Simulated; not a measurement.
# MoSSe/MoSSe (multilayer of trigonal-prismatic sheets): the gap up the ladder of methods, part 2 of 2

Wanted: a ladder of band gaps for MoSSe/MoSSe (multilayer of trigonal-prismatic sheets), from density functionals to G0W0.

Density functionals, hybrids and G0W0, plane waves, PAW. Known limits of the many-body steps: finite bands, screening cutoff and k mesh; no spin-orbit coupling in G0W0; screening cutoff under 40 eV in some runs.

So far. Step 3 (PBE+SOC on the 9×9×1 mesh): Over mesh and listed points the gap is 0.855 eV, from k = Γ to k = (0.167, 0.167, 0.000). The least direct gap found is 0.957 eV, at k = (0.333, 0.333, 0.000). On the 9×9×1 mesh alone the same run gives 0.861 eV, so that mesh misses an edge of PBE+SOC: 0.861 − 0.855 = +0.006 eV. PBE+SOC against PBE: 0.855 − 0.871 = −0.016 eV, with the same mesh, set of files (read in its fully relativistic form for the spin-orbit run) and cutoff, and both edges at the same k points.

**5. G0W0@PBE, 9×9×1 mesh, 500 empty bands, screening to 70 eV, PAW set soft_1 files**

G0W0 replaces the xc potential by a self-energy built once from the orbitals of the start. Levels are corrected in the window of bands that the input names, at points of the mesh.

This step: G0W0 on PBE, plane waves, PAW; PAW set soft_1.

The input, input.yaml:

```yaml
crystal:
  lattice:
    - [3.2141755391, 0.0, 0.0]
    - [-1.6070877696, 2.7835576691, 0.0]
    - [0.0, 0.0, 42.1]
  atoms:
    - { symbol: Mo, position: [0.3333333333, 0.6666666667, 0.4283085955] }
    - { symbol: S, position: [0.6666666667, 0.3333333333, 0.4647257967] }
    - { symbol: Se, position: [0.6666666667, 0.3333333333, 0.387709423] }
    - { symbol: Mo, position: [0.6666666667, 0.3333333333, 0.5758480791] }
    - { symbol: S, position: [0.3333333333, 0.6666666667, 0.612290577] }
    - { symbol: Se, position: [0.3333333333, 0.6666666667, 0.5352626434] }
  periodic: [true, true, false]
kpoints:
  mp_grid: { grid: [9, 9, 1] }
hamiltonian:
  xc: pbe
  pseudopotentials: { kind: paw, paw: { folder: soft_1 } }
scf:
  occupations: { method: fixed }
  convergence: { dr2_threshold: 1.0e-10 }
gw:
  n_empty_bands: 500
  ecut_chi: 70.0
  qp_bands: [v2, c2]
  qp_kpoints: band_edges
  screening: { model: contour_deformation }
```

Launch:

```sh
> dft run input.yaml --threads 2 --pin off --max-ram 73728MiB --backend cuda --events-out ev --progress --plain --runs-dir out --devices 1 --max-vram 13GiB
```

Numbers of over 12 decimals in the logs are rounded to 6 here.

Output:

```text
GPUs: using 1 of 1 available (devices: 1).
[...]
GPU FFT provider: cuFFT
GPU libraries: cuBLAS 13.8.2, cuFFT 12.4.0, cuSOLVER 12.3.4
Crystal: 6 atoms, lattice volume = 376.662 Å³
Basis set: ecut = 420 eV, 7473 PW (Γ)
Bands: 44, of which v1, the nominal top of the filled ones, is band 36 counted from 1 (35 counted from 0)
Symmetry: 6 space group operations
[...]
k-points: 12 of 81 (time reversal used)
[...]
1    38     -3.1961   -13.9836    -3.9927   -18.6091  0.7224    -2.5501    -2.5633  root
[...]
11    35     -5.9520   -18.9921     0.5040   -18.6194  0.7259    -5.8210    -5.8208  root
    11    36     -5.3112   -18.9682     0.4823   -18.6213  0.7261    -5.1762    -5.1759  root
    11    37     -4.2612   -16.1114    -3.6406   -20.4647  0.7210    -3.5357    -3.5485  root
    11    38     -3.6187   -16.1063    -3.6524   -20.4768  0.7204    -2.8878    -2.9006  root
[key lines of the parts left out:]
SCF converged after 18 iterations
Free energy (F): -22658.992567 eV
Fermi energy:    -5.138857 eV
```

Elapsed: 2.5 min, on 1 × NVIDIA H100 80GB HBM3 (shared by 6 runs) with 2 threads of AMD EPYC 7R13 (Zen 3), shared host; peak memory 2.6 GiB; 4.1 min of CPU time.

Numbers from this step:

| Item | Value |
| --- | --- |
| bands summed | 536 |
| plane waves in the screening matrix | 489 |
| G0W0 gap over the corrected points | 1.438 eV |
| k of the valence top | 0, 0, 0 |
| k of the conduction bottom | 0.1111, 0.2222, 0 |
| starting gap on the mesh | 0.8777 eV |
| Z at the valence top | 0.7279 |
| Z at the conduction bottom | 0.7335 |
| least direct G0W0 gap over the corrected points | 1.627 eV |

Over all 12 irreducible mesh points the G0W0 gap is 1.438 eV, from k = Γ to k = (0.111, 0.222, 0.000). The PBE gap of this run on the mesh is 0.878 eV. Other states bound it: the two that bound the G0W0 gap lie 0.936 eV apart in PBE, so state for state the correction is 1.438 − 0.936 = +0.502 eV, while gap against gap it is 1.438 − 0.878 = +0.560 eV. The program's warnings for this run: metallic iterate.

**6. Gap and time by level**

Each gap is the least one over the points named; times are wall times on shared hosts, not benchmarks. A G0W0 time includes the run's own self-consistent start. Runs with listed points see these and the mesh alone, so an edge that moves elsewhere is missed. Rows marked * are further runs, not shown as steps, whose inputs differ from the G0W0 step on the same start in the columns given; solver thresholds can differ too.

| level | mesh | files, cutoff | bands summed, screening | points | gap (eV) | valence top | conduction bottom | least direct gap (eV) | time |
| --- | --- | --- | --- | --- | --- | --- | --- | --- | --- |
| PBE | 9×9×1 | soft_1 PAW, 420 eV | - | mesh and path | 0.871 | Γ | (0.167, 0.167, 0.000) | 1.050 | 11 s |
| PBE+SOC | 9×9×1 | soft_1 PAW, 420 eV | - | mesh and listed points | 0.855 | Γ | (0.167, 0.167, 0.000) | 0.957 | 11 s |
| HSE06 | 9×9×1 | soft_1 PAW, 420 eV | - | mesh and listed points | 1.313 | Γ | (0.333, 0.333, 0.000) | 1.440 | 61 s |
| G0W0@PBE* | 9×9×1 | soft_1 PAW, 420 eV | 236, 38 eV | all 12 irreducible mesh points | 1.398 | Γ | (0.111, 0.222, 0.000) | 1.648 | 47 s |
| G0W0@PBE | 9×9×1 | soft_1 PAW, 420 eV | 536, 70 eV | all 12 irreducible mesh points | 1.438 | Γ | (0.111, 0.222, 0.000) | 1.627 | 2.5 min |

**7. What came out**

* PBE, over mesh and path: 0.871 eV
* PBE+SOC, over mesh and listed points: 0.855 eV
* HSE06, over mesh and listed points: 1.313 eV
* G0W0@PBE (536 bands, 9×9×1), over all 12 irreducible mesh points: 1.438 eV
* known limits: finite bands, screening cutoff and k mesh; no spin-orbit coupling in G0W0; screening cutoff under 40 eV in some runs

**Reading.** The rows run from 0.855 eV (PBE+SOC) to 1.438 eV (G0W0@PBE (536 bands, 9×9×1)). They differ in bands and screening cutoff of G0W0 and the points over which the gap was sought as well as in level, so only pairs that share these are like for like. PBE+SOC against PBE: 0.855 − 0.871 = −0.016 eV, with the same mesh, set of files (read in its fully relativistic form for the spin-orbit run) and cutoff, and both edges at the same k points. The spin-orbit run sees mesh and listed points alone, so its gap is an upper bound: the coupling can move an edge off these points, the more so as this crystal has no centre of inversion, and the change over the zone, its sign included where it is small, is not known. G0W0@PBE (536 bands, 9×9×1) moves the gap of its own start on the mesh by 1.438 − 0.878 = +0.560 eV, with other states at the edges (they lie 0.936 eV apart at the start). Over mesh and path, PBE puts the conduction bottom at k = (0.167, 0.167, 0.000), where no G0W0 correction was computed. The G0W0 gap over the whole zone is therefore not known from this run; at its settings it can only be equal to or under the 1.438 eV found, and no correction is carried over from another point. For the start itself the gap is 0.871 eV over mesh and path and 0.878 eV on the mesh of the G0W0 run. What spin-orbit coupling does to the G0W0 levels was not computed, so no sum with the G0W0 gap is formed. For G0W0@PBE: from 236 bands and 38 eV to 536 bands and 70 eV the gap moves by 1.438 − 1.398 = +0.040 eV; bands and screening cutoff rise together, so their parts are not told apart. Two runs can't test a law of convergence, so the limit is not known. For G0W0@PBE (536 bands, 9×9×1): the program's warnings for this run: metallic iterate. For the further run with 236 bands on the 9×9×1 mesh, the program warns: metallic iterate. The G0W0 runs are scalar-relativistic. No pair of G0W0 runs that differ in the mesh alone is shown (9×9×1 is a supercell whose nearest images lie 29 Å apart), so the error from the mesh is not known here. G0W0 is shown with one set of atomic data (soft_1 PAW), so the error from the files is not known here. A screening cutoff under 40 eV is crude: G0W0@PBE with 236 bands at 38 eV.

[Paths, hosts, dates, memory and timing lines, banners, echoed tables and standing remarks are left out of the program output.]

[Logs are printed without paths, hosts, clocks, repeated set-up lines and the standing remarks that a program may print on its own settings, such as how far it seeks lower states.]

[Runs of the session that timed out or met a known fault of the program may be left out.]

[Cells called generated may have been cut or substituted from an entry of the Crystallography Open Database or the Materials Project.]

[Hosts, paths, dates, database ids (printed as entryN), source tags and the programs' standing remarks are cut or masked in the printed files.]
